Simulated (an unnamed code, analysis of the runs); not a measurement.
# Scatterers in a linear Pt chain, part 3 of 5

Aim: how strongly do single defects scatter electrons in this chain?

unnamed code; DFT PBE, plane waves, PAW; relaxation of a chain's period (the session's first sound run).

So far. Step 3 (The wire at its relaxed period): At the computed energy nearest the Fermi level there are 4 channels a spin, and the thermal average gives 4.00 G₀. Step 4 (Relaxation of the scattering region): The largest force component on a free atom ends at 0.022 eV/Å, under the limit of 0.03. The first Pb ends nearest to Pt at 2.42 Å and Pt at 2.46 Å.

### 5. Transmission

This step: DFT PBE, plane waves, PAW; transmission of a junction in a chain (unnamed code).

The cell is now read as a scatterer between two semi-infinite leads, named by two sites one period apart. The scattering states in its self-consistent potential are matched to the leads' states at each energy. One point across is taken, as for a wire in vacuum.

input.yaml

```yaml
crystal:
  lattice:
    - [7.5, 0.0, 0.0]
    - [0.0, 7.5, 0.0]
    - [0.0, 0.0, 30.9297103835]
  atoms:
    - { symbol: Pt, position: [0.5, 0.5, 0.0] }
    - { symbol: Pt, position: [0.5, 0.5, 0.076027747] }
    - { symbol: Pt, position: [0.5, 0.5, 0.152055493] }
    - { symbol: Pt, position: [0.5, 0.5, 0.22808324] }
    - { symbol: Pt, position: [0.5, 0.5, 0.3033881644] }
    - { symbol: Pb, position: [0.5, 0.5, 0.3827975257] }
    - { symbol: Pt, position: [0.5, 0.5, 0.4611074506] }
    - { symbol: Pt, position: [0.5, 0.5, 0.5382614468] }
    - { symbol: Pb, position: [0.5, 0.5, 0.6165875148] }
    - { symbol: Pt, position: [0.5, 0.5, 0.695889014] }
    - { symbol: Pt, position: [0.5, 0.5, 0.77191676] }
    - { symbol: Pt, position: [0.5, 0.5, 0.847944507] }
    - { symbol: Pt, position: [0.5, 0.5, 0.923972253] }
kpoints:
  mp_grid: { grid: [1, 1, 4] }
scf:
  occupations: { method: fermi_dirac, width: 0.05 }
hamiltonian:
  xc: pbe
output:
  transmission:
    e_range: [-2, 2]
    de: 0.035
    kmesh: [1, 1]
    reduced_basis: true
    leads: [[12, 0]]
  dos: { projected: true, e_range: [-4, 3] }
  write_potential: true
  write_density: true
  volumetric_format: npy
  elf: true
```

The run is started by

```console
> dft run input.yaml --threads 4 --pin off --max-ram 8192MiB --backend cpu --events-out ev --progress --plain --runs-dir out
```

Numbers of over 12 decimals in the logs are rounded to 6 here.

Output:

```text
[...]
Crystal: 13 atoms, lattice volume = 1739.796 Å³
Basis set: ecut = 420 eV, 34079 PW (Γ)
Bands: 136, of which v1, the nominal top of the filled ones, is band 113 counted from 1 (112 counted from 0)
Symmetry: 8 space group operations
[...]
k-points: 3 of 4 (time reversal used)
[...]
SCF iter   1: F=—  HF=-161536.252291 eV  |F-HF|=—  |Δ(HF+E_count)|=         —  Δρ=7.68e-3  dr2=1.70e0  ethr=1.77e-3  ⟨swp⟩=9.0  Hψ=1823  notcnv=0  defer=6
[...]
SCF iter  15: F=-161536.119751 eV  HF=-161536.119751 eV  |F-HF|=5.75e-8  |Δ(HF+E_count)|=   3.80e-8  Δρ=8.36e-7  dr2=6.54e-8  ethr=4.42e-11  ⟨swp⟩=14.7  Hψ=1826  notcnv=0
SCF 1 converged in 15 iterations: F = -161536.119751 eV  dr2 = 6.54e-8
[...]
transmission: 39 of 234 steps passed
transmission: 78 of 234 steps passed
[...]
transmission: 234 of 234 steps passed
WARN: The output density's exchange-correlation potential varies sharply where the density is thin. Do not read a vacuum level from v_tot or v_xc, or from such a field of the output density. On a cell that repeats whose density bears no net charge and no dipole along the vacuum's axis use v_es (v_loc + v_h of the components); under efield.dipole_correction with no amplitude use v_es + v_field, which holds any externa [...]
SCF converged after 15 iterations
Free energy (F): -161536.119751 eV
[...]
Internal energy: -161535.868522 eV  (E = F + TS)
E sigma→0 (E₀):  -161535.994137 eV
Entropy (-TS):   -0.251229 eV (-19.325 meV/atom)
Fermi energy:    -2.426900 eV
[...]
--- Band table (eV) ---
  k-point 0: bands = [... 109 lower, -2.6798, -2.6761, -2.5203, -2.4931, -2.4931, -2.4161, -2.1940, -1.8235, ... 19 higher]
  k-point 1: bands = [... 109 lower, -2.6763, -2.6761, -2.4958, -2.4160, -2.4150, -2.4150, -2.1942, -1.8726, ... 19 higher]
  k-point 2: bands = [... 109 lower, -2.6761, -2.5941, -2.4202, -2.3459, -2.3459, -2.3144, -2.2536, -2.1870, ... 19 higher]
--- Transmission ---
  basis      : 497 plane waves across, 39 finite elements along
  points     : 1, standing for a mesh of 1 x 1
[...]
crystal 0  : Pt1, at the sites [12, 0], period 2.3515 Å, over 18.81 Å; its Hamiltonian steps by up to 25.4 meV: too much for a lead, lay more layers or, if its atoms are ordered, name the step of that order
[...]
filled         : 39.4 meV over the level at which it is neutral
    channels       : 4.000000e0 a spin
[...]
junction   : crystal 0 to crystal 0, -0.48 to 28.10 Å
    transmission   : 1.298031e0 a spin
    error estimate : 2.424203e-4 a spin from the reduction of the transverse basis, at the most 1.775180e-3 at -0.705000 eV
    conductance    : 1.7207e14 S/m² at 300 K (1.7160e14 on every other energy)
    error estimate : 0.3 % from the energy spacing and 0.0 % from band edges of the leads and from resonances (wavevectors taken as independent; lower de), 0.0 % from the reduction of the transverse basis, 7.8 % from the steps of its leads' Hamiltonians or their offsets (lay more layers), 7.9 % from the distance to neutral
    resistance     : 3.9966e-3 Ω µm² beyond half of each lead's own
```

Wall time 71 s (4 threads of Arm Neoverse V1, shared host); peak memory 2.8 GiB; 4.4 min of CPU time.

Numbers from this step:

- energy at zero smearing: -161535.9941 eV
- transmission at the energy nearest the Fermi level, one spin: 1.298
- step of the lead's Hamiltonian: 25.4 meV
- conductance of the junction: 1.249 G₀

The transmission, one spin by energy, zero at the Fermi level:

| energy (eV) | transmission, one spin |
| --- | --- |
| -2.00 | 0.952 |
| -1.90 | 0.983 |
| -1.79 | 1.03 |
| -1.69 | 1.05 |
| -1.58 | 1.08 |
| -1.48 | 1.10 |
| -1.37 | 1.13 |
| -1.23 | 1.00 |
| -1.12 | 0.680 |
| -1.02 | 1.11 |
| -0.92 | 2.04 |
| -0.84 | 2.39 |
| -0.81 | 2.38 |
| -0.70 | 1.99 |
| -0.60 | 1.60 |
| -0.49 | 1.38 |
| -0.39 | 1.24 |
| -0.28 | 1.13 |
| -0.18 | 0.893 |
| -0.07 | 1.06 |
| -0.01 | 1.30 |
| 0.07 | 1.26 |
| 0.17 | 1.22 |
| 0.28 | 1.18 |
| 0.38 | 1.15 |
| 0.48 | 1.13 |
| 0.59 | 1.10 |
| 0.69 | 1.07 |
| 0.80 | 1.02 |
| 0.91 | 0.987 |
| 1.01 | 0.972 |
| 1.11 | 0.951 |
| 1.22 | 0.924 |
| 1.36 | 0.880 |
| 1.47 | 0.841 |
| 1.57 | 0.799 |
| 1.68 | 0.755 |
| 1.78 | 0.709 |
| 1.89 | 0.664 |
| 1.99 | 0.619 |

Table of open channels of the lead, one spin by energy, zero at the Fermi level:

| energy (eV) | open channels of the lead, one spin |
| --- | --- |
| -2.000 | 3 |
| -1.790 | 4 |
| -1.615 | 6 |
| -1.405 | 6 |
| -1.195 | 6 |
| -0.985 | 6 |
| -0.810 | 6 |
| -0.600 | 6 |
| -0.390 | 4 |
| -0.215 | 4 |
| -0.005 | 4 |
| 0.205 | 4 |
| 0.415 | 3 |
| 0.590 | 3 |
| 0.800 | 3 |
| 1.010 | 1 |
| 1.185 | 1 |
| 1.395 | 1 |
| 1.605 | 1 |
| 1.815 | 1 |

Projected DOS an atom over height of the atomic layer and energy from the Fermi level. Layers: Pt Pt Pt Pt Pt Pb Pt Pt Pb Pt Pt Pt Pt (hydrogen named only where alone); broadened by a Gaussian of 0.15 eV, since few k-points sample the long cell.

Ten even steps from '_' (0.07 states/eV) to '@' (6.78 states/eV), each cell a mean:
```
__________==____==________
__________________________
__________________________
::::....____________....::
::::....____________....::
..::----..__::::__..----::
....::--::__@@@@__::--::..
==--::++##__####__%%++::--
##**==**@@__####__@@++==**
++++++--**..@@@@..**==++++
++++==**++..====..++**==++
++##**##==__....__==##**##
==####++--________--==##%%
::::::....________....::::
::__::__::________::__::__
..__..__..__....__..__..__
__..____..__++++__..____..
__::....::__----__::..__::
..____....________....____
::..__::..________..::____
__....::..__________::....
__..----..__________::--::
```
Columns: height of the atomic layer (Å) from 0 to 28.6; rows upwards: energy from the Fermi level (eV) from -3.98 to 1.47.

ELF in the ca plane at fractional y = 0.500, with atoms of Pt and Pb within 0.2 Å of it. It is the smooth field of the valence electrons, not physical close to the nuclei.

Values, 11 rows by 16 columns, each cell a mean:
```
0.01 0.01 0.01 0.00 0.01 0.01 0.02 0.01 0.00 0.00 0.00 0.02 0.01 0.01 0.02 0.00
0.04 0.04 0.05 0.03 0.05 0.03 0.06 0.07 0.03 0.02 0.04 0.09 0.04 0.04 0.08 0.04
0.15 0.14 0.17 0.12 0.18 0.12 0.17 0.20 0.15 0.15 0.17 0.22 0.12 0.13 0.22 0.17
0.28 0.28 0.31 0.25 0.32 0.25 0.30 0.33 0.33 0.34 0.34 0.35 0.25 0.25 0.35 0.33
0.42 0.41 0.53 0.32 0.57 0.34 0.50 0.45 0.35 0.25 0.35 0.54 0.40 0.40 0.53 0.35
0.52 0.49 0.64 0.37 0.67 0.41 0.60 0.53 0.28 0.05 0.33 0.64 0.49 0.50 0.64 0.33
0.37 0.36 0.46 0.30 0.49 0.31 0.43 0.40 0.36 0.34 0.35 0.47 0.34 0.35 0.47 0.35
0.25 0.24 0.28 0.21 0.28 0.21 0.27 0.30 0.29 0.29 0.30 0.32 0.21 0.22 0.32 0.30
0.11 0.10 0.13 0.08 0.14 0.08 0.13 0.15 0.10 0.10 0.13 0.18 0.09 0.09 0.18 0.12
0.02 0.02 0.03 0.02 0.03 0.02 0.04 0.05 0.01 0.01 0.03 0.06 0.03 0.03 0.06 0.02
0.00 0.00 0.01 0.00 0.01 0.00 0.01 0.01 0.00 0.00 0.00 0.01 0.01 0.01 0.01 0.00
```
Columns run along c (16.0 Å, from fractional 0.08 to 0.60 of the cell), rows up along a (7.5 Å). Atoms in or near the plane, at fractional coordinates: Pt at (0.15, 0.50), Pt at (0.23, 0.50), Pt at (0.30, 0.50), Pb at (0.38, 0.50), Pt at (0.46, 0.50), Pt at (0.54, 0.50).

Valence density in the ca plane at fractional y = 0.500, with atoms of Pt and Pb within 0.2 Å of it. It is the smooth field of the valence electrons, not physical close to the nuclei.

Ten steps, logarithmic in the rise over the least value, from '0' (0 e/Å³) to '9' (11 e/Å³), each cell a mean:
```
00000000000000000000000000000000000000000000
00000000000000000000000000000000000000000000
00000000000000000000000000000000000000000000
00000000000000000000000000000000000000000000
00000000000000000000000000000000000000000000
10000110000111000111100001000011110000111000
22112232111232211233211122221122321112332111
54234664323565423466432345532245653234664323
86447887545898644788743468754468985347887434
97458998646999745899854589974479997458998545
97457998546899745899853578864479986458998545
75335776434677533677633456643357764336776434
42223443222344222344322233322234432223443222
11111111111111111111111111111111211111111111
00000000000000000000000000000000000000000000
00000000000000000000000000000000000000000000
00000000000000000000000000000000000000000000
00000000000000000000000000000000000000000000
00000000000000000000000000000000000000000000
00000000000000000000000000000000000000000000
```
Columns run along c (16.0 Å, from fractional 0.08 to 0.60 of the cell), rows up along a (7.5 Å). Atoms in or near the plane, at fractional coordinates: Pt at (0.15, 0.50), Pt at (0.23, 0.50), Pt at (0.30, 0.50), Pb at (0.38, 0.50), Pt at (0.46, 0.50), Pt at (0.54, 0.50).

Electrostatic potential energy in the ca plane at fractional y = 0.500, with atoms of Pt and Pb within 0.2 Å of it. With pseudopotentials it is smooth inside the atoms' cores, unlike the true potential.

Ten even steps from '0' (-73 eV) to '9' (4 eV), each cell a mean:
```
99999999999999999999999999999999999999999999
99999999999999999999999999999999999999999999
99999999999999999999999999999999999999999999
99999999999999999999999999999999999999999999
99999999999999999999999999999999999999999999
99999999999999999999999999999999999999999999
99999999999999999999999988889999999999999999
68997657898656898766789865578986568987667898
15873103786101587311378634447851026873113785
03761000574000376100167446536730004761001674
03762001674000376100268545437740004862002675
47886335887434788533588743458874347885335887
89998888999888999888899877789998889998888998
99999999999999999999999999999999999999999999
99999999999999999999999999999999999999999999
99999999999999999999999999999999999999999999
99999999999999999999999999999999999999999999
99999999999999999999999999999999999999999999
99999999999999999999999999999999999999999999
99999999999999999999999999999999999999999999
```
Columns run along c (16.0 Å, from fractional 0.08 to 0.60 of the cell; values clipped at the 3rd and 97th percentile), rows up along a (7.5 Å). Atoms in or near the plane, at fractional coordinates: Pt at (0.15, 0.50), Pt at (0.23, 0.50), Pt at (0.30, 0.50), Pb at (0.38, 0.50), Pt at (0.46, 0.50), Pt at (0.54, 0.50).

By hand: the program gives 1.7207 × 10^14 S/m² over the cell's cross-section of 56.25 Å² = 5.625 × 10^-19 m², so one cell conducts 9.679 × 10^-5 S. Divided by G0 = 2e²/h = 7.748 × 10^-5 S this is 1.25 G0, a resistance of 10.3 kΩ.

The conductance is 1.25 G₀, with 4 channels a spin open in the lead. The lead's Hamiltonian steps by 25.4 meV, which the program calls too much for a lead. The largest term of the program's error estimate is 8 %.

### 6. Landauer integrals

This step: Landauer integrals over the computed T(E), interpolated linearly between its energies (analysis of the runs above).

Conductance and thermopower are moments of T(E) over the thermal window; sliding the window along E stands for a gate that leaves T(E) rigid.

Numbers from this step:

```yaml
conductance_at_300_k_interpolated_from_t_e: 1.244 G₀
thermopower_at_300_k: -9.076 μV/K
lorenz_number_over_l0: 0.8788
```

T(E) held rigid; rough near sharp steps of T(E). Table of conductance at 300 K by shift of the leads' level:

| shift of the leads' level (eV) | conductance at 300 K (G₀) |
| --- | --- |
| -1.6 | 1.07 |
| -1.4 | 1.12 |
| -1.2 | 0.902 |
| -1.0 | 1.31 |
| -0.8 | 2.29 |
| -0.6 | 1.62 |
| -0.4 | 1.26 |
| -0.2 | 0.925 |
| 0.0 | 1.24 |
| 0.2 | 1.21 |
| 0.4 | 1.15 |
| 0.6 | 1.10 |
| 0.8 | 1.02 |
| 1.0 | 0.973 |
| 1.2 | 0.929 |
| 1.4 | 0.865 |
| 1.6 | 0.787 |

T(E) held rigid; rough near sharp steps of T(E). Table of thermopower at 300 K by shift of the leads' level:

| shift of the leads' level (eV) | thermopower at 300 K (μV/K) |
| --- | --- |
| -1.65 | -1.54 |
| -1.55 | -1.76 |
| -1.45 | -1.46 |
| -1.40 | -0.493 |
| -1.30 | 6.44 |
| -1.20 | 18.8 |
| -1.10 | -17.1 |
| -1.05 | -39.5 |
| -0.95 | -32.4 |
| -0.85 | -6.98 |
| -0.75 | 10.9 |
| -0.65 | 14.4 |
| -0.60 | 13.0 |
| -0.50 | 9.21 |
| -0.40 | 6.94 |
| -0.30 | 9.05 |
| -0.20 | 23.2 |
| -0.15 | 14.6 |
| -0.05 | -29.5 |
| 0.05 | -0.169 |
| 0.15 | 2.34 |
| 0.20 | 2.17 |
| 0.30 | 1.86 |
| 0.40 | 1.56 |
| 0.50 | 1.53 |
| 0.60 | 1.85 |
| 0.65 | 2.16 |
| 0.75 | 3.00 |
| 0.85 | 2.55 |
| 0.95 | 1.22 |
| 1.05 | 1.48 |
| 1.10 | 1.70 |
| 1.20 | 2.16 |
| 1.30 | 2.61 |
| 1.40 | 3.06 |
| 1.45 | 3.28 |
| 1.55 | 3.69 |
| 1.65 | 4.07 |

The two levels move by half the bias each and T(E) is held rigid. Table of current from the zero-bias T(E) by bias:

| bias (V) | current from the zero-bias T(E) (μA) |
| --- | --- |
| 0.000 | 0 |
| 0.100 | 9.47 |
| 0.200 | 18.0 |
| 0.300 | 25.7 |
| 0.400 | 33.7 |
| 0.500 | 42.2 |
| 0.600 | 51.1 |
| 0.700 | 60.1 |
| 0.800 | 69.3 |
| 0.900 | 78.7 |
| 1.000 | 88.4 |
| 1.100 | 98.3 |
| 1.200 | 109 |
| 1.300 | 119 |
| 1.400 | 131 |
| 1.500 | 143 |
| 1.600 | 156 |
| 1.700 | 168 |
| 1.800 | 181 |
| 1.900 | 192 |
| 2.000 | 202 |

By hand, Mott's formula: S = −(π²k²T/3e) d ln T/dE, and π²k²T/3e = 7.33 μV/K × eV at 300 K. The computed T is 1.06 at -0.075 eV and 1.26 at +0.065 eV, so d ln T/dE ≈ 1.29 per eV and S ≈ -9.43 μV/K, against -9.08 from the integrals.

The thermopower is -9.08 μV/K. The Lorenz ratio is 0.88, where the Wiedemann-Franz law gives 1. Moving the level by up to 0.1 eV either way gives -33 to 2.1 μV/K.

(Part 3 of 5 ends here.)

[Logs are printed without paths, hosts, clocks, repeated set-up lines and the standing remarks that a program may print on its own settings, such as how far it seeks lower states.]

[Hosts, paths, dates, database ids (printed as entryN), source tags and the programs' standing remarks are cut or masked in the printed files.]
